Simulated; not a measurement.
## NiTe2 monolayer (1T): phonon inputs changed

Which inputs matter for the phonons of NiTe2 monolayer (1T), and which break the run?

Main program and level: unnamed code; DFT LDA, scalar-relativistic, plane waves, PAW.

### 1. Set-up

The cell holds 3 atoms: 1 Ni and 2 Te. Cell: a = 3.644 Å, b = 3.644 Å, c = 30.424 Å, α = 90.0°, β = 90.0°, γ = 120.0°. Vacuum lies along c.

### 2. Zone-centre response

The cell comes from relaxations at this level that are not shown. The zone centre comes first: it holds the modes that light can see, as far as symmetry allows. No field response is asked, since the mesh shows no gap.

input.yaml

```yaml
crystal:
  lattice:
    - [3.6437744092, 0.0, 0.0]
    - [-1.8218872046, 3.155601204, 0.0]
    - [0.0, 0.0, 30.424]
  atoms:
    - { symbol: Ni, position: [0.0, 0.0, 0.328687878] }
    - { symbol: Te, position: [0.3333333333, 0.6666666667, 0.3738604238] }
    - { symbol: Te, position: [0.6666666667, 0.3333333333, 0.2835153322] }
  periodic: [true, true, false]
kpoints:
  mp_grid: { grid: [15, 15, 1] }
hamiltonian:
  xc: lda
scf:
  occupations: { method: methfessel_paxton, width: 0.15 }
output:
  eigenvalues: true
phonons:
  method: dfpt
```

Command:

```sh
$ dft run input.yaml --threads 8 --pin off --max-ram 14336MiB --backend cpu --events-out ev --progress --plain --runs-dir out
```

Numbers of over 12 decimals in the logs are rounded to 6 here.

The log of the run:

```text
Warning: crystal.symmetry: narrowed to the stabiliser of the run's FFT grids — unitary ops 12 → 6. A phonons.method: dfpt run fills in the rows of the dynamical matrix that it does not solve by its symmetry operations, which is exact only for operations that map its FFT grids onto themselves: filled in by any other, the frequencies could depend on the order in which like atoms are typed, or, by more than the grids' own error, on where the crystal sits among the grids' points. Excluded: 6 operations. The run can therefore solve more perturbations, solve them on more k-points, or both, and cost more. [rest of the remark cut]
Engine: dft, aarch64-unknown-linux-gnu
Pseudopotentials: kind: paw
Pseudopotential: Ni, paw, valence charge 18, recommended cutoff 420 eV (normal), Ni.paw
Pseudopotential: Te, paw, valence charge 16, recommended cutoff 420 eV (normal), Te.paw
Functional definition: SPW92
  exchange = slater_x
  correlation = pw_c
Crystal: 3 atoms, lattice volume = 349.824 Å³
Basis set: ecut = 420 eV, 6749 PW (Γ), exchange–correlation on 50×50×432 points (8 copies of the dense FFT grid, shifted against one another)
Bands: 30, of which v1, the nominal top of the filled ones, is band 25 counted from 1 (24 counted from 0)
Symmetry: 12 space group operations
k-points: 64 of 225 (irreducible under 2 space group operations, time reversal used)
Non-local potential: Ni, projectors of the file, l = 0: 3, l = 1: 2, l = 2: 3, l = 3: 1
Non-local potential: Te, projectors of the file, l = 0: 2, l = 1: 2, l = 2: 2, l = 3: 2
PAW form: soft (Blöchl's): semilocal exchange-correlation on the pseudo side does not see the compensation charge
PAW frozen core: Ni, regenerated for the run's functional, and the local potential with it (the file was generated under x = pbe(κ = 0.804, μ = 0.219515), c = pbe(β = 0.066725))
PAW frozen core: Te, regenerated for the run's functional, and the local potential with it (the file was generated under x = pbe(κ = 0.804, μ = 0.219515), c = pbe(β = 0.066725))
PAW one-centre angular grid: Ni, 590 points (default); XC on 64 Gauss nodes
PAW one-centre angular grid: Te, 590 points (default); XC on 64 Gauss nodes
Initial density: superposition of atomic densities (neutral atoms: chi_scale 0, normalization atom), corrected by the library's trained network
Initial wavefunctions: pseudopotential atomic-orbital guess
Functional: x = slater, c = lda
SCF iter   1: F=—  HF=-19428.123445 eV  |F-HF|=—  |Δ(HF+E_count)|=         —  Δρ=5.12e-3  dr2=4.40e-2  ethr=1.77e-3  ⟨swp⟩=14.8  Hψ=13278  notcnv=0
preconditioner: auto → LDOS  [metal: Δε(μ)=0.041 eV  Ē_g=7.994 eV  σ=0.150 eV  W_gap=0.23  n_scr=18 (ndim 8)  ℏωp=9.3 eV  f_vac=0.774  D(μ)=1.67/eV (n_scr^D=8)  β→1.0]
SCF iter   2: F=—  HF=-19428.117426 eV  |F-HF|=—  |Δ(HF+E_count)|=   6.02e-3  S|Δr|=    0.00e0  Δρ=3.86e-3  dr2=2.84e-2  ethr=8.80e-5  ⟨swp⟩=3.3  Hψ=5175  notcnv=0  defer=11
SCF iter   3: F=—  HF=-19428.113228 eV  |F-HF|=—  |Δ(HF+E_count)|=   4.20e-3  S|Δr|=    0.00e0  Δρ=2.16e-3  dr2=1.01e-2  ethr=5.69e-5  ⟨swp⟩=2.9  Hψ=4365  notcnv=0  defer=14
SCF iter   4: F=—  HF=-19428.112280 eV  |F-HF|=—  |Δ(HF+E_count)|=   9.49e-4  S|Δr|=    0.00e0  Δρ=1.07e-3  dr2=2.56e-3  ethr=2.02e-5  ⟨swp⟩=2.1  Hψ=2612  notcnv=0  defer=14
SCF iter   5: F=—  HF=-19428.112004 eV  |F-HF|=—  |Δ(HF+E_count)|=   2.76e-4  S|Δr|=    0.00e0  Δρ=3.96e-4  dr2=3.63e-4  ethr=5.13e-6  ⟨swp⟩=2.0  Hψ=2718  notcnv=0  defer=14
SCF iter   6: F=—  HF=-19428.112000 eV  |F-HF|=—  |Δ(HF+E_count)|=   4.45e-6  S|Δr|=    0.00e0  Δρ=3.79e-5  dr2=3.27e-6  ethr=7.27e-7  ⟨swp⟩=3.3  Hψ=3994  notcnv=0  defer=14
SCF iter   7: F=—  HF=-19428.112091 eV  |F-HF|=—  |Δ(HF+E_count)|=   9.10e-5  S|Δr|=    0.00e0  Δρ=1.90e-5  dr2=1.05e-6  ethr=6.54e-9  ⟨swp⟩=3.2  Hψ=4205  notcnv=0  defer=14
SCF iter   8: F=—  HF=-19428.112093 eV  |F-HF|=—  |Δ(HF+E_count)|=   2.55e-6  S|Δr|=    0.00e0  Δρ=5.19e-6  dr2=7.25e-8  ethr=2.10e-9  ⟨swp⟩=2.8  Hψ=2710  notcnv=0  defer=14
SCF iter   9: F=—  HF=-19428.112093 eV  |F-HF|=—  |Δ(HF+E_count)|=   1.74e-7  S|Δr|=    0.00e0  Δρ=1.20e-6  dr2=5.24e-9  ethr=1.45e-10  ⟨swp⟩=3.3  Hψ=3572  notcnv=0  defer=14
SCF iter  10: F=—  HF=-19428.112093 eV  |F-HF|=—  |Δ(HF+E_count)|=   1.97e-8  S|Δr|=    0.00e0  Δρ=2.86e-7  dr2=2.92e-10  ethr=1.05e-11  ⟨swp⟩=2.9  Hψ=3289  notcnv=0  defer=14
SCF iter  11: F=—  HF=-19428.112093 eV  |F-HF|=—  |Δ(HF+E_count)|=   4.52e-9  S|Δr|=    0.00e0  Δρ=7.21e-8  dr2=3.27e-11  ethr=1.00e-12  ⟨swp⟩=2.5  Hψ=2960  notcnv=0  defer=14
SCF iter  12: F=—  HF=-19428.112093 eV  |F-HF|=—  |Δ(HF+E_count)|=  9.93e-10  S|Δr|=    0.00e0  Δρ=8.37e-8  dr2=1.88e-11  ethr=1.00e-12  ⟨swp⟩=15.5  Hψ=13468  notcnv=0
SCF iter  13: F=-19428.112093 eV  HF=-19428.112093 eV  |F-HF|=7.28e-12  |Δ(HF+E_count)|=  9.09e-11  S|Δr|=    0.00e0  Δρ=6.80e-9  dr2=1.11e-13  ethr=1.00e-12  ⟨swp⟩=6.3  Hψ=9820  notcnv=0
SCF 1 converged in 13 iterations: F = -19428.112093 eV  dr2 = 1.11e-13
  greatest PAW one-centre occupation: 1.002 electrons in one spin orbital (limit 2), on the Ni atom at site 0 (counted from 0), in its partial waves of l = 1
DFPT response loops at Γ: preconditioner auto → none (partly filled bands, converged f_vac=0.773); β = 0.50; Broyden in place of MSR1
SCF converged after 13 iterations
Stability not checked: this state was not tested for a lower state beside it, because cold or Methfessel-Paxton smearing, or corrected tetrahedra, fill the levels in a way that the test cannot read (fill_not_monotonic; see scf.lower_state_search)
Free energy (F): -19428.112093 eV
Harris-Foulkes:  -19428.112093 eV  (|F-HF|=7.28e-12)
Internal energy: -19428.110561 eV  (E = F + TS)
E sigma→0 (E₀):  -19428.111710 eV
Entropy (-TS):   -0.001532 eV (-0.511 meV/atom)
Fermi energy:    -4.716204 eV
--- Per-component energies (eV) ---
  E_band       = -1668.878645
  E_kinetic    = 651.318516
  E_local      = -129014.579669  (includes V_loc(G=0)·N_el)
  E_nonlocal   = 30.198203
  E_hartree    = 64139.401938
  E_xc         = -333.638953
  E_vxc        = -321.014127  (∫ρ·V_xc dr)
  E_paw        = -10584.874366  (= ΣΔE_a)
  E_vpaw       = -1293.605491  (= ΣTr[D̂ρ^β])
  E_aug_tail   = 0.000002  (compensation charges beyond the density's cutoff)
  E_ewald      = 55682.272325
  E_core_change = 1.791443  (= ΣΔE_core)
  E_smearing   = -0.001532  (= −TS)
  E_closure    = 0.000000  (closes the sum)
  Σ components = -19428.112093   (vs F -19428.112093, Δ=0.00e0)
--- Band table (eV; the first three rows and the last of 64) ---
  k-point 0: bands = [... 21 lower, -6.6401, -5.7572, -3.9517, -3.9517, -2.7274, -2.7274, -0.8330 (-0.8336°), -0.4514, ... 1 higher]
  k-point 1: bands = [... 21 lower, -6.6659, -5.6710, -4.3616, -4.0970, -3.0907, -2.7517, -0.7476 (-0.7483°), -0.3771, ... 1 higher]
  k-point 2: bands = [... 21 lower, -6.7559, -5.4802, -5.1723, -4.4664, -3.8372, -2.8238, -0.5346 (-0.5353°), -0.2163, ... 1 higher]
  k-point 63: bands = [... 21 lower, -7.0455, -6.9385, -6.6669, -5.9421, -4.7955, -3.7088, -0.0323, 0.4719, ... 1 higher]
  ° read free of the cell's end (the report's vacuum.weakly_bound_levels)
--- Phonons (Γ-DFPT): 6 representative perturbations + reference, on 64 of 225 k-points (Σ response iterations 31) ---
  ASR residual: 3.619e-5 → 0.000e0 eV/Å²; symmetrization residual: 6.642e-5 eV/Å²
  The last average, over the group as it would stand without the narrowing to the FFT grids, took up to 1.295e-5 eV/Å² of the zone centre's force constants
  ASR residual per site (eV/Å²): 3.62e-5 2.24e-5 2.79e-5
  Γ frequencies (cm⁻¹): 0.00 0.00 0.00 111.29 111.29 154.70 239.70 239.70 248.90
  non-analytic LO–TO correction: not included (Born effective charges unavailable; polar crystals: no LO–TO splitting at Γ)
```

It took 80 s on 8 threads of Arm Neoverse V2, shared host; peak memory 2.5 GiB; 10 min of CPU time.

This run has no spin polarisation, although Ni can carry a moment.

Numbers from this step:

| Property | Result |
| --- | --- |
| gap on the k-mesh | 0 eV |
| sum-rule residual before enforcement | 3.62e-5 eV/Å² |
| point group | -3m |
| area per atom | 3.833 Å² |
| highest optical mode at the zone centre (no LO-TO term) | 248.9 cm⁻¹ |
| lowest optical zone-centre mode | 111.3 cm⁻¹ |

Patterns of degenerate modes are one choice out of their space. The modes at Γ (shares of kinetic energy by element, %):

```
mode  frequency (cm⁻¹)  symmetry  Ni %  Te %
   1               0.0  acoustic    19    81
   2               0.0  acoustic    19    81
   3               0.0  acoustic    19    81
   4             111.3        Eg     0   100
   5             111.3        Eg     0   100
   6             154.7       A1g     0   100
   7             239.7        Eu    81    19
   8             239.7        Eu    81    19
   9             248.9       A2u    81    19
```

Displacements in mode 5 (111.3 cm⁻¹), the largest set to 1:
```
Ni1  0.00  0.00  0.00
Te2  0.00  1.00  0.00
Te3  0.00 -1.00  0.00
```

Displacements in mode 9 (248.9 cm⁻¹), the largest set to 1:
```
Ni1  0.00  0.00  1.00
Te2  0.00  0.00 -0.23
Te3  0.00  0.00 -0.23
```

Before it was imposed, the acoustic sum rule was missed by 3.6e-5 eV/Å². Small misses are needed for a sound result but don't prove that mesh and cutoff are converged. The lowest optical mode is real, 111 cm⁻¹.

### 3. Response at finite wavevector

Stability and thermal properties need the whole zone. Linear response on a 3×3×1 q mesh gives force constants as far as a supercell of that size would.

Changes to input.yaml since step 2:

```diff
@@ -20 +20,10 @@
   method: dfpt
+  qmesh: [3, 3, 1]
+  temperatures: { t_max: 1000, t_step: 50 }
+  qpath:
+    path:
+      - [0.0, 0.0, 0.0]
+      - [0.5, 0.0, 0.0]
+      - [0.33333333, 0.33333333, 0.0]
+      - [0.0, 0.0, 0.0]
+    npoints: 10
```

The log of the run:

```text
[...]
Crystal: 3 atoms, lattice volume = 349.824 Å³
Basis set: ecut = 420 eV, 6749 PW (Γ), exchange–correlation on 50×50×432 points (8 copies of the dense FFT grid, shifted against one another)
Bands: 30, of which v1, the nominal top of the filled ones, is band 25 counted from 1 (24 counted from 0)
Symmetry: 12 space group operations
k-points: 27 of 225 (irreducible under 6 space group operations, time reversal used)
[...]
SCF iter   1: F=—  HF=-19428.123296 eV  |F-HF|=—  |Δ(HF+E_count)|=         —  Δρ=5.13e-3  dr2=4.39e-2  ethr=1.77e-3  ⟨swp⟩=14.6  Hψ=5519  notcnv=0
[...]
SCF iter  12: F=-19428.112093 eV  HF=-19428.112093 eV  |F-HF|=5.46e-11  |Δ(HF+E_count)|=  5.68e-10  S|Δr|=    0.00e0  Δρ=4.19e-8  dr2=5.31e-12  ethr=1.00e-12  ⟨swp⟩=16.4  Hψ=5874  notcnv=0
SCF 1 converged in 12 iterations: F = -19428.112093 eV  dr2 = 5.31e-12
[...]
phonons: the bands overlap, so this run is a metal and interpolates without the dipole-dipole term. If the crystal is really an insulator or semiconductor, its LO-TO splitting is missing
NSCF: frozen V_eff on 27 k-points
WARN: eigensolver did not converge (k=24): 1 band(s) unlocked after 3 eigensolves, warm-restarted (20 sweeps on the last) at ethr=2.01e-12 eV (storage-precision floor; scheduled 1.00e-12 eV) (lowest unlocked band 29, counted from 0; max residual 9.86e-6 eV among the unlocked bands, 9.86e-6 eV over every band; other slots of this pass that fall short are told together in one closing line; warning suppressed until the next SCF loop or pass starts)
[...]
DFPT response loops at q = (0, 0, 0) (fractional): preconditioner auto → none (partly filled bands, converged f_vac=0.773); β = 0.50; Broyden in place of MSR1
[...]
SCF converged after 12 iterations
[...]
Free energy (F): -19428.112093 eV
[...]
Internal energy: -19428.110561 eV  (E = F + TS)
E sigma→0 (E₀):  -19428.111710 eV
Entropy (-TS):   -0.001532 eV (-0.511 meV/atom)
Fermi energy:    -4.716204 eV
[...]
--- Band table (eV; the first three rows and the last of 27) ---
  k-point 0: bands = [... 21 lower, -6.6401, -5.7572, -3.9517, -3.9517, -2.7274, -2.7274, -0.8330 (-0.8336°), -0.4514, ... 1 higher]
  k-point 1: bands = [... 21 lower, -6.6659, -5.6710, -4.3616, -4.0970, -3.0907, -2.7517, -0.7476 (-0.7483°), -0.3771, ... 1 higher]
  k-point 2: bands = [... 21 lower, -6.7559, -5.4802, -5.1723, -4.4664, -3.8372, -2.8238, -0.5346 (-0.5353°), -0.2163, ... 1 higher]
  k-point 26: bands = [... 21 lower, -7.8123, -7.0964, -6.4700, -6.4700, -4.4527, -4.4527, -0.3911, 1.6489, ... 1 higher]
  ° read free of the cell's end (the report's vacuum.weakly_bound_levels)
--- Phonons (Γ-DFPT): 6 representative perturbations + reference (Σ response iterations 29) ---
  ASR residual: 9.507e-5 → 0.000e0 eV/Å²; symmetrization residual: 1.045e-5 eV/Å²
[...]
ASR residual per site (eV/Å²): 9.51e-5 2.74e-5 3.35e-5
  Γ frequencies (cm⁻¹): 0.00 0.00 0.00 111.29 111.29 154.70 239.70 239.70 248.90
--- Phonons (arbitrary-q DFPT): 3 irreducible q on the 3×3×1 mesh ---
  q = [0.0000, 0.0000, 0.0000] (star 1, of the zone-centre solve; hermiticity 1.92e-6, symmetrization 3.01e-12, taken by the last average 2.77e-7): -0.00 0.00 0.00 111.29 111.29 154.70 239.70 239.70 248.90
  q = [0.0000, 0.3333, 0.0000] (star 6, 9 solved perturbations on 120 of 225 k-point pairs; hermiticity 4.26e-6, symmetrization 2.30e-10, taken by the last average 1.76e-6): 45.40 59.65 85.84 105.17 110.12 133.80 240.06 242.12 246.25
  q = [0.3333, 0.3333, 0.0000] (star 2, 6 solved perturbations in 498 linear systems a pass and spin channel, the states on 120 of 225 k-point pairs; hermiticity 1.46e-6, symmetrization 4.12e-7, taken by the last average 2.56e-7): 54.26 88.20 88.20 94.40 94.40 124.45 244.35 244.35 245.05
  sum rule: each row above includes the acoustic sum rule's correction from the zone centre's row sums; it moved no ω² by more than (0.66 cm⁻¹)²
  mesh force constants: q→R imaginary residual 0.00e0; ASR residual 9.507e-5 → 0.000e0 eV/Å²; symmetrization residual 8.882e-15 eV/Å²
  interpolated dispersion: 31 rows × 9 modes
  density of states and harmonic sums: on the 21×21×1 q-mesh, interpolated from the force constants of a 3×3×1 supercell (no non-analytic term)
  largest difference from the sums on the solved wave vectors: F 9.35e-2 eV, S 1.22e-4 and C_V 2.81e-5 eV/K
  zero-point energy: 0.078116 eV/cell   skipped modes (ω ≤ 0): 3   left out of the sums: 7.56e-4 of the cell's modes: C_V's classical limit lies that fraction below 3 k_B per atom; for a crystal, a wire or a layer, F and S can be off by more, and a phonons.interpolated_qmesh denser along its periods is the remedy for the sampling
```

Run time: 5.2 min. Hardware: 8 threads; peak memory 3.3 GiB.

Numbers from this step:

```yaml
sum_rule_residual_before_enforcement: 9.51e-5 eV/Å²
lowest_frequency_on_the_path: 0 cm⁻¹
highest_frequency_on_the_path_or_at_a_solved_wavevector: 250.2 cm⁻¹
mean_frequency: 140.1 cm⁻¹
lowest_mode_on_the_q_mesh_acoustic_modes_at_gamma_apart: 45.4 cm⁻¹
zero_point_energy_per_atom: 26.04 meV
heat_capacity_at_300_k: 23.77 J/(mol atoms K)
vibrational_entropy_at_300_k: 39.85 J/(mol atoms K)
edges_of_the_widest_gap_between_branches_on_path_and_mesh: 154.7, 238 cm⁻¹
```

Frequencies (cm⁻¹) solved at each irreducible wavevector; negative means imaginary. Frequencies by wavevector, by row:

| q in reciprocal lattice units | star | mode 1 | mode 2 | mode 3 | mode 4 | mode 5 | mode 6 | mode 7 | mode 8 | mode 9 |
| --- | --- | --- | --- | --- | --- | --- | --- | --- | --- | --- |
| 0 0 0 | 1 | 0 | 0 | 0 | 111.3 | 111.3 | 154.7 | 239.7 | 239.7 | 248.9 |
| 0 0.3333 0 | 6 | 45.4 | 59.6 | 85.8 | 105.2 | 110.1 | 133.8 | 240.1 | 242.1 | 246.2 |
| 0.3333 0.3333 0 | 2 | 54.3 | 88.2 | 88.2 | 94.4 | 94.4 | 124.5 | 244.3 | 244.3 | 245.1 |

Symmetry leaves 3 wavevectors to solve. The lowest mode among them, the acoustic zeros apart, lies at q = (0, 0.333, 0) and is real, 45.4 cm⁻¹.

### 4. Test: another q mesh

The change under test: another q mesh. The response couples k to k + q. Against the base run the input also has a cap on SCF iterations.

Changes to input.yaml since step 3:

```diff
@@ -16,2 +16,3 @@
   occupations: { method: methfessel_paxton, width: 0.15 }
+  max_iter: 70
 output:
@@ -20,3 +21,3 @@
   method: dfpt
-  qmesh: [3, 3, 1]
+  qmesh: [5, 5, 3]
   temperatures: { t_max: 1000, t_step: 50 }
```

The log of the run:

```text
Error: invalid value for `phonons.qmesh`: entry 3 is 3, along the vector that a slab does not repeat; type 1
```

It took 0.09 s on 8 threads; peak memory 0.1 GiB.

The program refused the input before any cycle.

The program's message: “Error: invalid value for `phonons.qmesh`: entry 3 is 3, along the vector that a slab does not repeat; type 1”

The fault put into the input: a q mesh that the k mesh doesn't hold.

[end of part 1 of 2]

[Logs are printed without paths, hosts, clocks, repeated set-up lines and the standing remarks that a program may print on its own settings, such as how far it seeks lower states.]

[Hosts, paths, dates, database ids (printed as entryN), source tags and the programs' standing remarks are cut or masked in the printed files.]
